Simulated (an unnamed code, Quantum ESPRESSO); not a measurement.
# 1 layers of hexagonal BN between Cu(111) leads, 2.3 Å off each face: ballistic transmission, part 3 of 4

How well does the junction conduct in the ballistic limit? It is: 1 layers of hexagonal BN between Cu(111) leads, 2.3 Å off each face.

Quantum ESPRESSO 7.5; plane-wave DFT, PBE, GBRV ultrasoft pseudopotentials; cross-check by the unnamed code with PAW datasets.

So far. Step 2 (SCF with pw.x): The run needed 21 iterations to bring the estimated error under 1e-07 Ry; the largest force on any atom, held or free, is 1.00 eV/Å. Step 3 (Transmission with pwcond.x): At no point does T exceed the number of channels.

**4. Transmission with pwcond.x, with nz1 = 11**

Level of this step: transmission by pwcond, lead and junction from one cell; plane-wave DFT, PBE, GBRV ultrasoft pseudopotentials (Quantum ESPRESSO).

How much does a setting matter? One run is repeated with a change.

The input, cond.w.in:

```
&inputcond
  outdir = './out'
  prefixt = 'scf'
  tran_file = 'cond.w.dat'
  bdl = 2.4494897430
  bds = 11.5851519353
  ikind = 1
  ewind = 4.0
  epsproj = 1e-05
  nz1 = 11
  energy0 = 0.4
  denergy = -0.4
/
10
  0.00000000 0.00000000 0.01562500
  0.00000000 0.12500000 0.09375000
  0.00000000 0.25000000 0.09375000
  0.00000000 0.37500000 0.09375000
  0.00000000 0.50000000 0.04687500
  0.12500000 0.25000000 0.09375000
  0.12500000 0.37500000 0.18750000
  0.12500000 0.50000000 0.18750000
  0.25000000 0.50000000 0.09375000
  0.25000000 0.62500000 0.09375000
3
```

Command:

```
$ OMP_NUM_THREADS=1 mpirun -n 4 pwcond.x -in cond.w.in > cond.w.out
```

Log:

```text
[banner, memory and clock lines left out]
Program PWCOND v.7.5 starts
[citation notice left out]

[...]
./out/scf.save/

     IMPORTANT: XC functional enforced from input :
     Exchange-correlation= PBE
                           (   1   4   3   4   0   0   0)
     Any further DFT definition will be discarded
     Please, verify this is what you really want

     Check: negative core charge=   -0.000001
     Reading collected, re-writing distributed wavefunctions

===== INPUT FILE containing all the regions =====

     GEOMETRY:

     lattice parameter (alat)  =       4.8639  a.u.
     the volume                =    1154.4845 (a.u.)^3
     the cross section         =      20.4881 (a.u.)^2
     l of the unit cell        =      11.5852 (alat)
     number of atoms/cell      =           15
     number of atomic types    =            3

     crystal axes: (cart. coord. in units of alat)
               a(1) = (  1.0000  0.0000  0.0000 )
               a(2) = (  0.5000  0.8660  0.0000 )
               a(3) = (  0.0000  0.0000 11.5852 )

   Cartesian axes

     site n.     atom                  positions (alat units)
          1        Cu     tau(  1)=(  0.0000  0.0000 11.5852  )
          2        Cu     tau(  2)=(  0.5000  0.2887  0.8165  )
          3        Cu     tau(  3)=(  1.0000  0.5774  1.6330  )
          4        Cu     tau(  4)=(  0.0000  0.0000  2.4495  )
          5        Cu     tau(  5)=(  0.5000  0.2887  3.2660  )
          6        Cu     tau(  6)=(  1.0000  0.5774  4.0825  )
          7        B      tau(  7)=(  1.0000  0.5774  4.9761  )
          8        N      tau(  8)=(  0.0000  0.0000  4.9761  )
          9        Cu     tau(  9)=(  1.0000  0.5774  5.8697  )
         10        Cu     tau( 10)=(  0.0000  0.0000  6.6862  )
         11        Cu     tau( 11)=(  0.5000  0.2887  7.5027  )
         12        Cu     tau( 12)=(  1.0000  0.5774  8.3192  )
         13        Cu     tau( 13)=(  0.0000  0.0000  9.1357  )
         14        Cu     tau( 14)=(  0.5000  0.2887  9.9522  )
         15        Cu     tau( 15)=(  1.0000  0.5774 10.7687  )

     nr1s                      =           20
     nr2s                      =           20
     nr3s                      =          240
     nr1sx                     =           20
     nr2sx                     =           20
     nr3sx                     =          240
     nr1                       =           24
     nr2                       =           24
     nr3                       =          256
     nr1x                      =           24
     nr2x                      =           24
     nr3x                      =          256

 _______________________________
  Radii of nonlocal spheres:

     type       ibeta     ang. mom.          radius (alat units)
       Cu         1         0                    0.3212
       Cu         2         0                    0.3212
       Cu         3         1                    0.3212
       Cu         4         1                    0.3212
       Cu         5         2                    0.3212
       Cu         6         2                    0.3212
       B          1         0                    0.2572
       B          2         0                    0.2572
       B          3         1                    0.2572
       B          4         1                    0.2572
       N          1         0                    0.2485
       N          2         0                    0.2485
       N          3         1                    0.2485
       N          4         1                    0.2485
----- General information -----

--- T calc. with identical leads (ikind=1) ---

     nrx                       =           20
     nry                       =           20
     nz1                       =           11

     energy0               =         4.0E-01
     denergy               =        -4.0E-01
     nenergy               =          3
     ecut2d                =         4.0E+01
     ewind                 =         4.0E+00
     epsproj               =         1.0E-05

     number of k_|| points=   10
                       cryst. coord.
        k(    1) = (   0.0000000   0.0000000), wk =   0.0156250
        k(    2) = (   0.0000000   0.1250000), wk =   0.0937500
[...]
k(   10) = (   0.2500000   0.6250000), wk =   0.0937500
----- Information about left/right lead -----

     nocros                   =           18
     noins                    =           36
     norb                     =           72
     norbf                    =          214
     nrz                      =           51

      iorb      type   ibeta   ang. mom.   m       position (alat)
        1        1       1        0        1   taunew(   1)=(  0.0000  0.0000  0.0000)
        2        1       2        0        1   taunew(   2)=(  0.0000  0.0000  0.0000)
[...]
72        1       6        2        5   taunew(  72)=(  0.0000  0.0000  2.4495)
    k slab    z(k)  z(k+1)     crossing(iorb=1,norb)
    1   0.0000 0.0480 0.0480   111111111111111111000000000000000000000000000000000000000000000000000000
    2   0.0480 0.0961 0.0480   111111111111111111000000000000000000000000000000000000000000000000000000
[...]
51   2.4015 2.4495 0.0480   000000000000000000000000000000000000000000000000000000111111111111111111
----- Information about scattering region -----

     noins                    =          178
     norb                     =          214
     norbf                    =          214
     nrz                      =          189

      iorb      type   ibeta   ang. mom.   m       position (alat)
        1        1       1        0        1   taunew(   1)=(  0.0000  0.0000 -0.0000)
        2        1       2        0        1   taunew(   2)=(  0.0000  0.0000 -0.0000)
[...]
214        1       6        2        5   taunew( 214)=(  0.0000  0.0000  9.1357)
 ngper, shell number =           61           9
 ngper, n2d =           61          56
---  E-Ef =    0.4000000  k =    0.0000000   0.0000000
---  ie =          1  ik =          1
 Nchannels of the left tip =            0
 Right moving states:
   k1(2pi/a)   k2(2pi/a)   E-Ef (eV)
 Left moving states:
   k1(2pi/a)   k2(2pi/a)   E-Ef (eV)

 to transmit
          E-Ef(ev), T =    0.4000000   0.0000000
---  E-Ef =    0.0000000  k =    0.0000000   0.0000000
---  ie =          2  ik =          1
 Nchannels of the left tip =            0
 Right moving states:
   k1(2pi/a)   k2(2pi/a)   E-Ef (eV)
 Left moving states:
   k1(2pi/a)   k2(2pi/a)   E-Ef (eV)

 to transmit
          E-Ef(ev), T =    0.0000000   0.0000000
---  E-Ef =   -0.4000000  k =    0.0000000   0.0000000
---  ie =          3  ik =          1
 Nchannels of the left tip =            0
 Right moving states:
   k1(2pi/a)   k2(2pi/a)   E-Ef (eV)
 Left moving states:
   k1(2pi/a)   k2(2pi/a)   E-Ef (eV)

 to transmit
          E-Ef(ev), T =   -0.4000000   0.0000000
 ngper, shell number =           61          34
 ngper, n2d =           61          61
[... further energies and points left out ...]
---  E-Ef =    0.4000000  k =    0.2500000   0.6250000
---  ie =          1  ik =         10
 Nchannels of the left tip =            0
 Right moving states:
   k1(2pi/a)   k2(2pi/a)   E-Ef (eV)
 Left moving states:
   k1(2pi/a)   k2(2pi/a)   E-Ef (eV)

 to transmit
          E-Ef(ev), T =    0.4000000   0.0000000
---  E-Ef =    0.0000000  k =    0.2500000   0.6250000
---  ie =          2  ik =         10
 Nchannels of the left tip =            0
 Right moving states:
   k1(2pi/a)   k2(2pi/a)   E-Ef (eV)
 Left moving states:
   k1(2pi/a)   k2(2pi/a)   E-Ef (eV)

 to transmit
          E-Ef(ev), T =    0.0000000   0.0000000
---  E-Ef =   -0.4000000  k =    0.2500000   0.6250000
---  ie =          3  ik =         10
 Nchannels of the left tip =            0
 Right moving states:
   k1(2pi/a)   k2(2pi/a)   E-Ef (eV)
 Left moving states:
   k1(2pi/a)   k2(2pi/a)   E-Ef (eV)

 to transmit
          E-Ef(ev), T =   -0.4000000   0.0000000
   T_tot     0.40000      0.47775E+00
   T_tot     0.00000      0.44121E+00
   T_tot    -0.40000      0.47495E+00

[...]
```

Hardware: 4 MPI ranks of Arm Neoverse V2, shared host.

Beside the run it was changed from:

```tsv
quantity	this run	unchanged run	difference
transmission at the Fermi level, one spin	0.2206	0.2210	-4.2e-4
lead channels at the Fermi level, one spin	0.8906	0.8906	0
```

Over all energies T moves by up to 4.2e-4, at 0 eV.

The physical values in this table move by up to 0.19 %.

(Part 3 of 4 ends here.)

[Logs are printed without paths, hosts, clocks, repeated set-up lines and the standing remarks that a program may print on its own settings, such as how far it seeks lower states.]

[Hosts, paths, dates, database ids (printed as entryN), source tags and the programs' standing remarks are cut or masked in the printed files.]

[Maps of the electrostatic potential energy from the unnamed code leave out the sawtooth potential of an applied field or a dipole correction, so their vacuum need not be flat; planar profiles and work functions include it.]
